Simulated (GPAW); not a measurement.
BaBr2 (2H monolayer), treated twice.

The cell holds 3 atoms: 1 Ba and 2 Br. Its edges and angles: a = 4.687 Å, b = 4.687 Å, c = 15.200 Å, α = 90.0°, β = 90.0°, γ = 120.0°. Vacuum lies along c.

```xyz
3
Lattice="4.6868 0.0000 0.0000 -2.3434 4.0589 0.0000 0.0000 0.0000 15.2000" Properties=species:S:1:pos:R:3
Ba    0.0000    2.7059    7.6000
Br    2.3434    1.3530    9.4412
Br    2.3434    1.3530    5.7588
```

The structure was relaxed with PBE. The runs that relaxed it are not among those shown. Spin-orbit coupling is left out unless a run names it.

The first (GPAW, one-shot HSE06 on PBE, PAW, 6×6×1 mesh, static) moved the gap on the mesh from 4.22 eV to 5.39 eV.

**Question.** What gap does the second give (GPAW, one-shot Hartree-Fock on PBE, PAW, 6×6×1 mesh, static)?

11.54 eV, that is +6.16 eV from the first. Without screening, exchange opens the gap far too much.

Wall times in the study that this comes from, which may hold more runs than are used here (GPAW, BaBr2, 3 atoms, cutoff 450 eV), all on 8 MPI ranks of Arm Neoverse V1, shared host:

| run | level | k-mesh | wall time |
| --- | --- | --- | --- |
| SCF | PBE | 9×9×1 | 8.1 s |
| hybrid levels | HSE06 on PBE | 6×6×1 | 4.6 s |
| hybrid levels | Hartree-Fock on PBE | 6×6×1 | 4.8 s |

Each time is that of one step. Some steps read the files of earlier runs, which need not all be listed here.

[Paths, hosts, dates, memory and timing lines, banners, echoed tables and standing remarks are left out of the program output.]

[Logs are printed without paths, hosts, clocks, repeated set-up lines and the standing remarks that a program may print on its own settings, such as how far it seeks lower states.]

[Runs of the session that timed out or met a known fault of the program may be left out.]

[Hosts, paths, dates, database ids (printed as entryN), source tags and the programs' standing remarks are cut or masked in the printed files.]
